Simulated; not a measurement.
Records of electronic-structure calculations.

```
! title: Effective band structure of Cd6SeS5 (S on 83 % of the Se sites, one arrangement)
! method: DFT, LDA, plane-wave PAW, default files, scalar-relativistic
! program: unnamed code
! settings of one run: cutoff 420 eV, 6×6×6 k-mesh, Fermi-Dirac occupations, smearing width 0.05 eV, photon energies (21.2, 60, 1486.7, 8047.8) eV, gaussian fwhm 0.3 eV, lorentzian fwhm at zero 0.05 eV, sample temperature 20 K, light unpolarised, analyser angle 45 deg from the beam (unpolarised) or the polarisation (linear), emission gaussian fwhm 0.2 eV, DOS method Gaussian, spectral half width 0.08 eV, supercell matrix ([-2, 0, 1], [1, 0, 1], [0, 2, -1]), paw
! cost: 3 runs, 29 s in all on 8 threads of AMD EPYC 9B45 (Zen 5), shared host (the runs of this entry)
! notes: The structure was built from a prototype and need not be the compound’s stable phase. The program’s warnings: gradients without spin orbit. Spin–orbit coupling is left out, which matters for the heavy atoms here.
! least gap of the main run, on its meshes and path: under 0.05 eV or none
! weight of the stored levels near the edges (6 eV each way at most) held by levels of under half a state: 10 %, in 3.3 levels a point
! strongest listed peak within 13 eV of the zero, at 1486.7 eV: 7.8 eV binding, mostly Cd 4d
! strongest listed peak within 13 eV of the zero, at 21.2 eV: 7.8 eV binding, mostly Cd 4d
! Cd 4d centre of the filled part: -7.68 eV (10.0 states an atom)
CELL_PARAMETERS angstrom
2.76833 -2.76833 -5.53667
2.76833 5.53667 2.76833
2.76833 -2.76833 5.53667
ATOMIC_POSITIONS crystal
Cd 0.65838 0.33333 0.00218
Cd 0.49002 0.99105 0.49736
Cd 0.83230 0.67561 0.49736
Cd 0.00104 0.99105 0.00264
Cd 0.34332 0.67561 0.00264
Cd 0.17496 0.33333 0.49782
S 0.74976 0.99953 0.25000
S 0.58302 0.66604 0.75000
Se 0.91667 0.33333 0.75000
S 0.08357 0.66714 0.25000
S 0.41667 0.33333 0.25000
S 0.25031 0.00063 0.75000
```

[Logs are printed without paths, hosts, clocks, repeated set-up lines and the standing remarks that a program may print on its own settings, such as how far it seeks lower states.]

[Hosts, paths, dates, database ids (printed as entryN), source tags and the programs' standing remarks are cut or masked in the printed files.]

[Maps of the electrostatic potential energy from the program leave out the sawtooth potential of an applied field or a dipole correction, so their vacuum need not be flat; work functions include it.]
